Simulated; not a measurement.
# How the conductance of HfB2/SiC/NbC changes with thickness, part 2 of 3

How fast does the current through HfB2/SiC/NbC fall with each added layer? The lower electrode is HfB2 AlB2(0001), the upper one NbC rock salt(111); the barrier is SiC wurtzite(0001) (whole bilayers). In the first transport cell, after relaxation, the nearest pair of electrode and barrier is B–Si at 2.99 Å, along the normal, too long for a bond, at the lower face and C–C at 2.39 Å, along the normal, at the upper one. A gap without bonds adds to the barrier. All share a net of side 3.15 Å, which strains the lower electrode by +0.0 %, the upper one by -1.0 % and the barrier by +1.9 %, against typed lattice constants near PBE's. The first steps treat the bulk electrodes alone.

PBE DFT, plane waves, PAW files (the session's first sound run).

So far. Step 4 (Relaxation): The largest force component on a free atom ends at 0.012 eV/Å. At one or more of this run's solves the program warned of density in the dipole ramp over its bound, where dipole, forces and levels can be off.

## 5. Transmission over a wide range of energy

This step: PBE DFT, plane waves, PAW files; ballistic transmission by layer matching between semi-infinite leads.

System of this step: HfB2/SiC/NbC. The cell holds 46 atoms: 16 B, 7 Hf, 12 C, 4 Si and 7 Nb. Cell: a = 3.150 Å, b = 3.150 Å, c = 68.773 Å, α = 90.0°, β = 90.0°, γ = 120.0°. Regions: left electrode, 23 atoms (16 B and 7 Hf); barrier, 8 atoms (4 C and 4 Si); right electrode, 15 atoms (8 C and 7 Nb). Vacuum lies along c.

The relaxed core is set between ideal electrode layers (this cell holds 8 atomic planes between the electrodes; where that differs from the relaxed slab, whole periods were copied in or cut out without a new relaxation), which the solver continues as semi-infinite leads. A wide energy window on a coarse mesh (12×12) shows where the Fermi level lies against the barrier's bands; the projected density of states shows how far the metals' states reach in.

input.yaml

```yaml
crystal:
  lattice:
    - [3.15, 0.0, 0.0]
    - [-1.575, 2.7279800219, 0.0]
    - [0.0, 0.0, 68.7725331695]
  atoms:
    - { symbol: B, position: [0.33333333, 0.66666667, 0.1017848213] }
    - { symbol: B, position: [0.66666667, 0.33333333, 0.1017848213] }
    - { symbol: Hf, position: [0.0, 0.0, 0.1271240117] }
    - { symbol: B, position: [0.33333333, 0.66666667, 0.152463202] }
    - { symbol: B, position: [0.66666667, 0.33333333, 0.152463202] }
    - { symbol: Hf, position: [0.0, 0.0, 0.1778023924] }
    - { symbol: B, position: [0.33333333, 0.66666667, 0.2031415828] }
    - { symbol: B, position: [0.66666667, 0.33333333, 0.2031415828] }
[... 34 atom lines left out ...]
    - { symbol: Nb, position: [0.0, 0.0, 0.8414704663] }
    - { symbol: C, position: [0.33333333, 0.66666667, 0.8603853704] }
    - { symbol: Nb, position: [0.66666667, 0.33333333, 0.8793002745] }
    - { symbol: C, position: [0.0, 0.0, 0.8982151787] }
kpoints:
  mp_grid: { grid: [12, 12, 1] }
scf:
  occupations: { method: fermi_dirac, width: 0.1 }
  max_iter: 150
hamiltonian:
  xc: pbe
output:
  transmission:
    kmesh: [12, 12]
    e_range: [-2.5, 2.5]
    de: 0.1
    leads: [[9, 12], [38, 40]]
  dos: { projected: true, e_range: [-6, 5], de: 0.05 }
  write_potential: true
  write_density: true
  volumetric_format: npy
  elf: true
```

Command:

```
$ dft run input.yaml --threads 4 --pin off --max-ram 10240MiB --backend cpu --events-out ev --progress --plain --runs-dir out
```

Wall time 6.1 min (4 threads of Intel Xeon at 2.50GHz (Skylake/Cascade Lake), shared host); peak memory 4.8 GiB; 23 min of CPU time.

This step gave:

| Property | Result |
| --- | --- |
| free energy | -149983.5195 eV |
| Fermi energy | 12.54 eV |
| level to which the leads are filled | 0 eV from the Fermi level |
| transmission at the Fermi level (a spin, zone mean) | 0.06401 |
| channels of the lower lead | 0.3403 |
| channels of the upper lead | 1.25 |
| potential step in the lower lead | 59.8 meV |
| potential step in the upper lead | 11.9 meV |

One spin. Table of transmission, zone mean by energy, zero at the Fermi level:

```
energy (eV)  transmission, zone mean
      -2.50                    0.101
      -2.30                    0.130
      -2.00                   0.0962
      -1.90                    0.110
      -1.80                   0.0875
      -1.50                   0.0577
      -1.40                   0.0680
      -1.30                   0.0486
      -1.20                   0.0800
      -1.10                   0.0502
      -0.90                   0.0824
      -0.80                   0.0801
      -0.60                   0.0158
      -0.40                   0.0243
      -0.10                   0.0406
       0.00                   0.0640
       0.10                   0.0359
       0.40                   0.0282
       0.60                   0.0175
       0.80                  0.00784
       1.10                  0.00352
       1.30                  0.00877
       1.50                  0.00504
       1.80                  0.00762
       2.00                   0.0119
       2.30                  0.00490
       2.50                  0.00340
```

One spin. Open channels, zone mean against energy, zero at the Fermi level:

```csv
energy (eV),lower lead,upper lead
-2.50,0.646,0.75
-2.40,0.729,0.583
-2.20,0.729,0.5
-2.10,0.854,0.5
-2.00,0.854,0.417
-1.80,0.812,0.292
-1.70,0.729,0.333
-1.60,0.854,0.417
-1.40,0.521,0.493
-1.30,0.604,0.514
-1.10,0.632,0.604
-1.00,0.632,0.896
-0.90,0.632,0.938
-0.70,0.465,1.05
-0.60,0.257,0.965
-0.50,0.174,1.01
-0.30,0.257,0.972
-0.20,0.340,1.21
-0.10,0.340,1.25
0.00,0.340,1.25
0.10,0.340,1.33
0.20,0.340,1.38
0.30,0.507,1.29
0.50,0.688,1.35
0.60,0.604,1.39
0.70,0.688,1.43
0.90,0.688,1.81
1.00,1.02,1.81
1.10,1.03,1.76
1.30,1.12,1.81
1.40,1.33,1.47
1.60,1.66,1.81
1.70,1.62,1.93
1.80,1.73,2.01
2.00,1.60,2.37
2.10,1.69,2.33
2.20,1.77,2.12
2.40,1.70,1.56
2.50,1.74,1.52
```

Transmission over k1 and k2. At 0.0000 eV from the Fermi level.

Values, 12 rows by 12 columns:
```
0.000 0.000 0.000 0.000 0.000 0.000 0.000 0.000 0.039 0.000 0.000 0.039
0.393 0.000 0.000 0.000 0.074 0.000 0.000 0.000 0.393 0.000 0.000 0.000
0.000 0.000 0.000 0.000 0.000 0.000 0.000 0.000 0.000 0.000 0.000 0.000
0.393 0.000 0.074 0.000 0.000 0.206 0.000 0.000 0.074 0.000 0.393 0.039
0.000 0.000 0.000 0.000 0.206 0.325 0.325 0.206 0.000 0.000 0.000 0.000
0.000 0.000 0.000 0.000 0.000 0.325 0.633 0.325 0.000 0.000 0.000 0.000
0.000 0.000 0.000 0.000 0.000 0.206 0.325 0.325 0.206 0.000 0.000 0.000
0.393 0.039 0.393 0.000 0.074 0.000 0.000 0.206 0.000 0.000 0.074 0.000
0.000 0.000 0.000 0.000 0.000 0.000 0.000 0.000 0.000 0.000 0.000 0.000
0.393 0.000 0.000 0.000 0.393 0.000 0.000 0.000 0.074 0.000 0.000 0.000
0.000 0.039 0.000 0.000 0.039 0.000 0.000 0.000 0.000 0.000 0.000 0.000
0.000 0.000 0.393 0.000 0.393 0.000 0.000 0.000 0.393 0.000 0.393 0.000
```
Columns: k1 (b1) from -0.5 to 0.417; rows upwards: k2 (b2) from -0.5 to 0.417.

Open channels of the lower lead over k1 and k2. At 0.0000 eV from the Fermi level.

Ten even steps from '0' (0.00) to '9' (2.00):
```
000000005005
500090005000
000000000000
509009009055
000095590000
000005550000
000009559000
555090090090
000000000000
500050009000
050050000000
005050005050
```
Columns: k1 (b1) from -0.5 to 0.417; rows upwards: k2 (b2) from -0.5 to 0.417.

Open channels of the upper lead over k1 and k2. At 0.0000 eV from the Fermi level.

Ten even steps from '_' (0.00) to '@' (3.00):
```
------****--------------
--------------------__--
****------------****----
--**----******----**----
--------********--------
--------****@@****------
----------********------
------**----******----**
**----****------------**
----__------------------
----------------****----
------**----------**----
```
Columns: k1 (b1) from -0.5 to 0.417; rows upwards: k2 (b2) from -0.5 to 0.417.

Projected DOS an atom over height of the atomic layer and energy from the Fermi level. Layers: B2 Hf B2 Hf B2 Hf B2 Hf B2 Hf B2 Hf B2 Hf B2 SiC C Si C Si C Si C Nb C Nb C Nb C Nb C Nb C Nb C Nb C; projections on atoms miss part of the total, and the computed bands can run out at the top of the range; a column is the mean of 3 neighbouring layers, the last of those left over.

Values in states/eV, 22 rows by 13 columns, each cell a mean:
```
0.30 0.68 0.39 0.66 0.30 0.22 0.21 0.23 0.19 0.20 0.15 0.18 0.15
0.37 0.70 0.52 0.72 0.39 0.22 0.26 0.33 0.19 0.26 0.21 0.44 0.25
0.37 0.59 0.37 0.61 0.36 0.23 0.26 0.57 0.37 0.30 0.30 1.27 0.60
0.38 0.61 0.39 0.62 0.38 0.17 0.23 1.03 1.19 1.68 1.10 1.08 0.33
0.35 0.61 0.37 0.61 0.38 0.09 0.10 0.42 0.54 0.86 0.65 0.80 0.29
0.28 0.49 0.34 0.47 0.28 0.02 0.07 0.70 0.73 1.11 0.70 1.10 0.45
0.24 0.54 0.36 0.54 0.22 0.02 0.14 0.87 0.63 0.95 0.55 0.67 0.42
0.14 0.32 0.30 0.36 0.13 0.02 0.03 0.36 0.41 0.62 0.47 0.46 0.47
0.13 0.20 0.14 0.21 0.11 0.07 0.04 0.33 0.32 0.61 0.40 0.40 0.52
0.19 0.13 0.07 0.12 0.22 0.26 0.07 0.27 0.32 0.46 0.35 0.39 0.89
0.54 0.16 0.08 0.16 0.35 0.26 0.09 0.21 0.28 0.37 0.28 0.44 1.18
0.23 0.20 0.12 0.20 0.28 0.18 0.17 0.37 0.30 0.36 0.29 0.40 0.91
0.39 0.33 0.17 0.29 0.28 0.22 0.27 0.37 0.29 0.24 0.20 0.41 1.11
0.26 0.38 0.27 0.42 0.38 0.32 0.38 0.41 0.16 0.15 0.15 0.22 0.56
0.58 0.48 0.32 0.47 0.43 0.64 0.59 0.43 0.18 0.16 0.19 0.27 0.41
0.56 0.58 0.50 0.58 0.57 0.45 0.48 0.27 0.25 0.25 0.26 0.47 0.74
0.40 0.57 0.56 0.57 0.45 0.50 0.58 0.40 0.38 0.39 0.36 0.44 0.18
0.43 0.63 0.68 0.65 0.46 0.44 0.54 0.54 0.75 0.68 0.68 1.13 0.22
0.29 0.41 0.44 0.42 0.39 0.43 0.55 0.79 1.75 1.84 1.73 1.29 0.12
0.26 0.32 0.38 0.33 0.26 0.35 0.40 0.48 0.96 1.04 1.04 0.80 0.10
0.30 0.32 0.37 0.31 0.28 0.27 0.35 0.34 0.49 0.45 0.47 0.41 0.06
0.27 0.21 0.22 0.21 0.24 0.33 0.37 0.37 0.43 0.44 0.46 0.34 0.04
```
Columns: height of the atomic layer (Å) from 8.74 to 61.8 (not evenly spaced); rows upwards: energy from the Fermi level (eV) from -6 to 5.

Valence density in the ca plane at fractional y = 0.667, with atoms of B and Si and C and Nb within 0.2 Å of it. It is the smooth field of the valence electrons, not physical close to the nuclei.

Ten even steps from '0' (0.1 e/Å³) to '9' (5.0 e/Å³), each cell a mean:
```
00000000000000000000000111000000000001110000
00000000000000000000000111000000000001110000
00000000000000000000000000000001000000000000
21000000000001210001111000000246310000001111
32100000000112321001332000000499820000002332
32100000000123321001332000000599820000002332
22100000000011210001221000000257410000001221
01000000000000000000000000000011100000000000
```
Columns run along c (16.0 Å, from fractional 0.53 to 0.76 of the cell), rows up along a (3.1 Å). Atoms in or near the plane, at fractional coordinates: C at (0.53, 0.33), Si at (0.57, 0.33), C at (0.60, 0.33), C at (0.64, 0.33), Nb at (0.69, 0.33), C at (0.75, 0.33).

ELF in the ca plane at fractional y = 0.667, with atoms of B and Si and C and Nb within 0.2 Å of it. It is the smooth field of the valence electrons, not physical close to the nuclei.

Ten even steps from '0' (0.08) to '9' (0.90), each cell a mean:
```
45422467762002454323210222367421257522321221
44323467752001454322210232377521367522321221
88731368863235886335652111354212125521113563
89840146634777896237887311221377622310147887
15740022115995255136337631101764750111377337
14640021225995155136227731102763750111377227
78840146534787786237887411221478721211147778
89731258863246887336763111354123124421113664
```
Columns run along c (16.0 Å, from fractional 0.53 to 0.76 of the cell), rows up along a (3.1 Å). Atoms in or near the plane, at fractional coordinates: C at (0.53, 0.33), Si at (0.57, 0.33), C at (0.60, 0.33), C at (0.64, 0.33), Nb at (0.69, 0.33), C at (0.75, 0.33).

Electrostatic potential energy in the ca plane at fractional y = 0.667, with atoms of B and Si and C and Nb within 0.2 Å of it. With pseudopotentials it is smooth inside the atoms' cores, unlike the true potential.

Ten even steps from '0' (-47 eV) to '9' (16 eV), each cell a mean:
```
88876788989886678999999999999999887899999999
88876688888876678999999999999999877899999999
89887889989987789999999998889999888999988889
68998998767899899767899986446897679999864468
16999997203899998401699973003772028999720037
16999997202899998301699972003772028999720037
58998998656899999756899986336887578999853368
89887889888988789999999998888999888999988889
```
Columns run along c (16.0 Å, from fractional 0.36 to 0.59 of the cell; values clipped at the 3rd and 97th percentile), rows up along a (3.1 Å). Atoms in or near the plane, at fractional coordinates: B at (0.41, 0.33), B at (0.46, 0.33), Si at (0.50, 0.33), C at (0.53, 0.33), Si at (0.57, 0.33).

At the Fermi level the transmission is 0.064, as a zone mean for one spin on this coarse mesh. At the Fermi level the layers of this cell's barrier hold from 0.060 to 0.83 states an eV and atom: none is empty there, through tails of the electrodes' states or through bands of its own. In the worse lead the potential repeats within 60 meV, which the program flags as too much for a lead, so G carries that doubt.

## 6. Conductance, atomic planes in the barrier 4, gap between the electrodes 7.38 Å

System of this step: HfB2/SiC/NbC. The cell holds 42 atoms: 16 B, 7 Hf, 10 C, 2 Si and 7 Nb. Cell: a = 3.150 Å, b = 3.150 Å, c = 63.750 Å, α = 90.0°, β = 90.0°, γ = 120.0°. Regions: left electrode, 23 atoms (16 B and 7 Hf); barrier, 4 atoms (2 C and 2 Si); right electrode, 15 atoms (8 C and 7 Nb). Vacuum lies along c.

The conductance needs T(E) within ten thermal energies of the Fermi level, on steps under 1.5 kT, and a finer mesh (30×30), since the current can rest on few wavevectors.

input.yaml

```yaml
crystal:
  lattice:
    - [3.15, 0.0, 0.0]
    - [-1.575, 2.7279800219, 0.0]
    - [0.0, 0.0, 63.7501616423]
  atoms:
    - { symbol: B, position: [0.33333333, 0.66666667, 0.1098036432] }
    - { symbol: B, position: [0.66666667, 0.33333333, 0.1098036432] }
    - { symbol: Hf, position: [0.0, 0.0, 0.1371391081] }
    - { symbol: B, position: [0.33333333, 0.66666667, 0.1644745731] }
    - { symbol: B, position: [0.66666667, 0.33333333, 0.1644745731] }
    - { symbol: Hf, position: [0.0, 0.0, 0.191810038] }
    - { symbol: B, position: [0.33333333, 0.66666667, 0.219145503] }
    - { symbol: B, position: [0.66666667, 0.33333333, 0.219145503] }
[... 30 atom lines left out ...]
    - { symbol: Nb, position: [0.0, 0.0, 0.8289811769] }
    - { symbol: C, position: [0.33333333, 0.66666667, 0.8493862369] }
    - { symbol: Nb, position: [0.66666667, 0.33333333, 0.8697912969] }
    - { symbol: C, position: [0.0, 0.0, 0.8901963568] }
kpoints:
  mp_grid: { grid: [12, 12, 1] }
scf:
  occupations: { method: fermi_dirac, width: 0.1 }
  max_iter: 150
hamiltonian:
  xc: pbe
output:
  transmission:
    kmesh: [30, 30]
    e_range: [-0.26, 0.27]
    de: 0.0375
    leads: [[9, 12], [34, 36]]
```

Elapsed: 5 min, on 4 threads; peak memory 3.6 GiB.

This step gave:

One spin. Table of transmission, zone mean by energy, zero at the Fermi level:

```csv
energy (eV),"transmission, zone mean"
-0.260,0.0688
-0.223,0.0712
-0.185,0.0750
-0.147,0.0762
-0.110,0.0939
-0.072,0.114
-0.035,0.130
0.003,0.148
0.040,0.139
0.077,0.127
0.115,0.116
0.152,0.114
0.190,0.131
0.228,0.134
0.265,0.130
```

One spin. Open channels, zone mean against energy, zero at the Fermi level:

```
energy (eV)  lower lead  upper lead
     -0.260       0.194        1.12
     -0.223       0.188        1.11
     -0.185       0.208        1.13
     -0.147       0.201        1.15
     -0.110       0.228        1.14
     -0.072       0.268        1.23
     -0.035       0.308        1.25
      0.003       0.334        1.23
      0.040       0.321        1.24
      0.077       0.348        1.25
      0.115       0.328        1.25
      0.152       0.328        1.26
      0.190       0.421        1.27
      0.228       0.428        1.29
      0.265       0.401        1.31
```

Transmission over k1 and k2. At 0.0025 eV from the Fermi level.

Values, 12 rows by 16 columns, each cell a mean:
```
0.000 0.000 0.000 0.027 0.074 0.071 0.000 0.000 0.000 0.000 0.207 0.550 0.000 0.230 0.479 0.047
0.122 0.000 0.000 0.000 0.063 0.406 0.000 0.000 0.000 0.000 0.216 0.555 0.000 0.000 0.119 0.531
0.147 0.009 0.000 0.000 0.000 0.221 0.248 0.000 0.000 0.000 0.000 0.156 0.000 0.000 0.000 0.000
0.269 0.095 0.372 0.209 0.000 0.000 0.296 0.111 0.000 0.000 0.327 0.340 0.094 0.415 0.598 0.578
0.000 0.000 0.000 0.234 0.153 0.342 0.598 0.672 0.429 0.387 0.333 0.052 0.000 0.000 0.000 0.000
0.000 0.000 0.000 0.000 0.000 0.119 0.586 0.685 0.759 0.684 0.094 0.000 0.000 0.000 0.000 0.000
0.000 0.000 0.000 0.000 0.000 0.000 0.401 0.653 0.699 0.663 0.581 0.148 0.000 0.000 0.000 0.000
0.271 0.210 0.274 0.046 0.043 0.480 0.332 0.132 0.278 0.637 0.207 0.100 0.296 0.389 0.086 0.000
0.220 0.348 0.330 0.179 0.084 0.202 0.000 0.000 0.000 0.115 0.134 0.000 0.000 0.029 0.195 0.090
0.342 0.017 0.000 0.000 0.099 0.287 0.000 0.000 0.000 0.000 0.438 0.122 0.000 0.000 0.000 0.027
0.149 0.500 0.157 0.000 0.178 0.628 0.000 0.000 0.000 0.000 0.071 0.269 0.001 0.000 0.000 0.000
0.000 0.040 0.446 0.197 0.127 0.557 0.000 0.000 0.000 0.000 0.076 0.203 0.093 0.184 0.000 0.000
```
Columns: k1 (b1) from -0.5 to 0.467; rows upwards: k2 (b2) from -0.5 to 0.467.

G = 1.2e14 S/m² (1/G = 0.00816 Ω µm²). The largest error estimate is 34 %, from the leads' potential steps. In the worse lead the potential repeats within 61 meV, which the program flags as too much for a lead, so G carries that doubt. By hand, Landauer's formula with T at one energy: G = (e²/h) ΣT / A = 3.874e-5 S × 0.296 / 8.593 Å² = 1.3e14 S/m², with T summed over both spins. The printed value averages T over the Fermi window and is 0.92 times this.

(Part 2 of 3 ends here.)

[Logs are printed without paths, hosts, clocks, repeated set-up lines and the standing remarks that a program may print on its own settings, such as how far it seeks lower states.]

[Hosts, paths, dates, database ids (printed as entryN), source tags and the programs' standing remarks are cut or masked in the printed files.]
